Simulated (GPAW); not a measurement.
# Ti2NS2 MXene monolayer: work function by functional and basis, part 2 of 2

Aim: the work function of both faces of Ti2NS2 MXene monolayer, and its spread over functionals and bases.

GPAW 26.7.0; GPAW, PAW setups; layer in a repeated cell with vacuum, relaxation of atoms and in-plane cell (the session's first sound run).

So far, upper work function (eV): step 3 (the slab's potential, PBE, GPAW) 5.73; step 5 (GPAW, PAW setups) 6.12; step 6 (revPBE) 5.63; step 7 (LDA) 5.99; step 8 (RPBE) 5.63.

**9. Real-space grid: mode = "fd"**

A real-space grid is a second complete basis, so it checks the plane-wave result.

Contents of run.py:

```python
import json
import numpy as np
from ase import Atoms
from gpaw import GPAW

slab = Atoms(
    ['S', 'Ti', 'N', 'Ti', 'S'],
    positions=[
        [0.00000, 1.82497, 8.00000],
        [1.58047, 0.91248, 9.55188],
        [-0.00000, 0.00000, 10.73193],
        [0.00000, 1.82497, 11.91198],
        [1.58047, 0.91248, 13.46385]],
    cell=[[3.16094, -0.0, 0.0], [-1.58047, 2.73746, 0.0], [0.0, 0.0, 21.4638]],
    pbc=[True, True, False])

slab.calc = GPAW(mode='fd', h=0.18, xc='PBE', kpts={'size': (12, 12, 1), 'gamma': True},
                 occupations={'name': 'fermi-dirac', 'width': 0.05}, nbands='160%',
                 convergence={'density': 1e-05}, maxiter=200,
                 poissonsolver={'dipolelayer': 'xy'},
                 symmetry={'tolerance': 1e-3}, txt='slab.txt')
result = {}
energy = slab.get_potential_energy()
fermi = slab.calc.get_fermi_level()
v = slab.calc.get_electrostatic_potential().mean((0, 1)) - fermi
n = slab.calc.get_pseudo_density().mean((0, 1))
L = slab.cell[2, 2]
z = np.arange(len(v)) * L / len(v)
low, high = slab.positions[:, 2].min(), slab.positions[:, 2].max()
below, above = np.interp([low - 5.8, high + 5.8], z, v)
slopes = [np.interp(x, z, np.gradient(v, z)) for x in (low - 5.8, high + 5.8)]
eps = np.array([[slab.calc.get_eigenvalues(k, s) for k in range(len(slab.calc.get_ibz_k_points()))]
                for s in range(slab.calc.get_number_of_spins())]) - fermi
top, bottom = eps[eps < 0].max(), eps[eps > 0].min()
dipole = slab.get_dipole_moment()[2]
print(f'energy {energy:.4f} eV, Fermi level {fermi:.4f} eV, dipole {dipole:.5f} e A')
print(f'potential 5.8 A off the faces, from the Fermi level: lower {below:.4f} eV, upper {above:.4f} eV')
print(f'slope of the potential there: lower {slopes[0]:.5f}, upper {slopes[1]:.5f} eV/A')
print(f'nearest levels on the mesh: {top:.4f} and {bottom:.4f} eV')
print('magnetic moment', round(slab.get_magnetic_moment(), 3))
result.update(energy=energy, fermi=fermi, dipole=dipole, below=below, above=above, slopes=slopes, edges=[top, bottom],
              z=z.tolist(), v=v.tolist(), n=n.tolist(), positions=slab.positions.tolist(),
              forces=slab.get_forces(apply_constraint=False).tolist(), moments=slab.get_magnetic_moments().tolist())
json.dump(result, open('result.json', 'w'))
```

Started as:

```sh
$ OMP_NUM_THREADS=1 OPENBLAS_NUM_THREADS=1 python run.py
```

Wall time 1.7 min (1 thread of AMD EPYC 9B45 (Zen 5), shared host); peak memory 0.65 GiB.

This step gave:

* dipole along the normal: 8.42e-4 e·Å
* levels nearest the Fermi level on the mesh: -0.01663, 0.03363 eV from the Fermi level
* upper work function: 5.733 eV
* lower work function: 5.751 eV

The upper face's work function is 5.733 eV, against 5.733 eV in the first plane-wave PBE run at this geometry.

**10. Atomic orbitals: mode = "lcao"**

Atom-centred orbitals end a few angstrom from the surface, which tests how much the density's tail matters.

Changes to run.py since step 9:

```diff
@@ -16,4 +16,4 @@
 
-slab.calc = GPAW(mode='fd', h=0.18, xc='PBE', kpts={'size': (12, 12, 1), 'gamma': True},
-                 occupations={'name': 'fermi-dirac', 'width': 0.05}, nbands='160%',
+slab.calc = GPAW(mode='lcao', basis='dzp', h=0.18, xc='PBE', kpts={'size': (12, 12, 1), 'gamma': True},
+                 occupations={'name': 'fermi-dirac', 'width': 0.05}, nbands='120%',
                  convergence={'density': 1e-05}, maxiter=200,
```

Elapsed: 3.3 min, on 1 thread; peak memory 0.32 GiB.

This step gave:

* dipole along the normal: 8.43e-4 e·Å
* levels nearest the Fermi level on the mesh: -0.01462, 0.03654 eV from the Fermi level
* upper work function: 5.746 eV
* lower work function: 5.764 eV

The electrostatic potential energy of an electron (without an applied field's), less the Fermi level, planar mean oscillates, so the rows of the table below give means over windows of 1.52 Å about each position, cut where the curve ends. Its maxima inside the range that stand out by 2 % of the span (Å: eV): 8.8: -4.93, 10.3: -6.97, 11.2: -6.97, 12.7: -4.94. Its minima: 8.0: -18.6, 9.6: -17.3, 10.7: -13.0, 11.9: -17.3, 13.4: -18.6.

Table of electrostatic potential energy of an electron (without an applied field's), less the Fermi level, planar mean by z; means over each step:

z (Å), electrostatic potential energy of an electron (without an applied field's), less the Fermi level, planar mean (eV) and a bar from the least value:
```
     0.76        5.8 ##############################
     2.28        5.8 ##############################
     3.80        5.8 ##############################
     5.32        5.7 ##############################
     6.84        2.9 #########################
     8.36      -10.7 ##
     9.88      -12.0 
    11.40      -12.0 
    12.92      -10.9 ##
    14.44        1.0 ######################
    15.96        5.7 ##############################
    17.48        5.7 ##############################
    19.00        5.7 ##############################
    20.52        5.7 ##############################
```

The upper face's work function is 5.746 eV, against 5.733 eV in the first plane-wave PBE run at this geometry.

**11. All levels side by side**

Times are for 1 thread of AMD EPYC 9B45 (Zen 5), shared host. Results by setting:

```csv
no.,run,upper work function (eV),lower work function (eV),time,memory (GiB)
1,pw,5.733,5.751,35 s,0.26
2,optPBE vdW,5.956,5.974,45 s,0.44
3,vdW DF2,6.116,6.134,45 s,0.44
4,revPBE,5.635,5.652,35 s,0.26
5,LDA,5.989,6.007,32 s,0.26
6,RPBE,5.634,5.652,35 s,0.26
7,fd,5.733,5.751,1.7 min,0.65
8,lcao,5.746,5.764,3.3 min,0.32
```

**12. Side by side**

Results and costs are gathered.

This step: comparison of work functions, dipole and cost (GPAW 26.7.0).

Ladder, by row:

```csv
step,code,"work function, upper (eV)","work function, lower (eV)",dipole (e Å),wall time (s),peak memory (GiB),threads
pw,GPAW,5.733,5.751,8.49e-4,34.7,0.26,1
optPBE-vdW,GPAW,5.956,5.974,8.48e-4,44.7,0.44,1
vdW-DF2,GPAW,6.116,6.134,8.47e-4,44.98,0.44,1
revPBE,GPAW,5.635,5.652,8.49e-4,34.73,0.26,1
LDA,GPAW,5.989,6.007,8.50e-4,31.7,0.26,1
RPBE,GPAW,5.634,5.652,8.49e-4,35.25,0.26,1
fd,GPAW,5.734,5.751,8.42e-4,102.2,0.65,1
lcao,GPAW,5.746,5.764,8.43e-4,195.1,0.32,1
```

**13. Summary of results**

```
work function, upper and lower face : 5.733 and 5.751 eV
dipole along the normal             : 8.5e-4 e Å
```

**Reading.** With plane waves and PBE the work function is 5.73 eV on the upper face and 5.75 eV on the lower. Over the sound runs of the table the upper face's work function spans 5.634 (RPBE) to 6.116 eV (vdW-DF2). The starting lattice was a guess from atomic radii; the relaxation moved it by 4 %. The small printed dipole stands for a step of -18 meV from the lower to the upper face, and the probes find -18 meV; values this small are near the numerical noise of both. The cell holds an odd number of electrons, so without spin polarisation it must come out metallic and without a moment, whatever its true state. The layer's cell and atoms come from the relaxation; spin-orbit coupling and temperature are left out.

[Logs are printed without paths, hosts, clocks, repeated set-up lines and the standing remarks that a program may print on its own settings, such as how far it seeks lower states.]

[Hosts, paths, dates, database ids (printed as entryN), source tags and the programs' standing remarks are cut or masked in the printed files.]
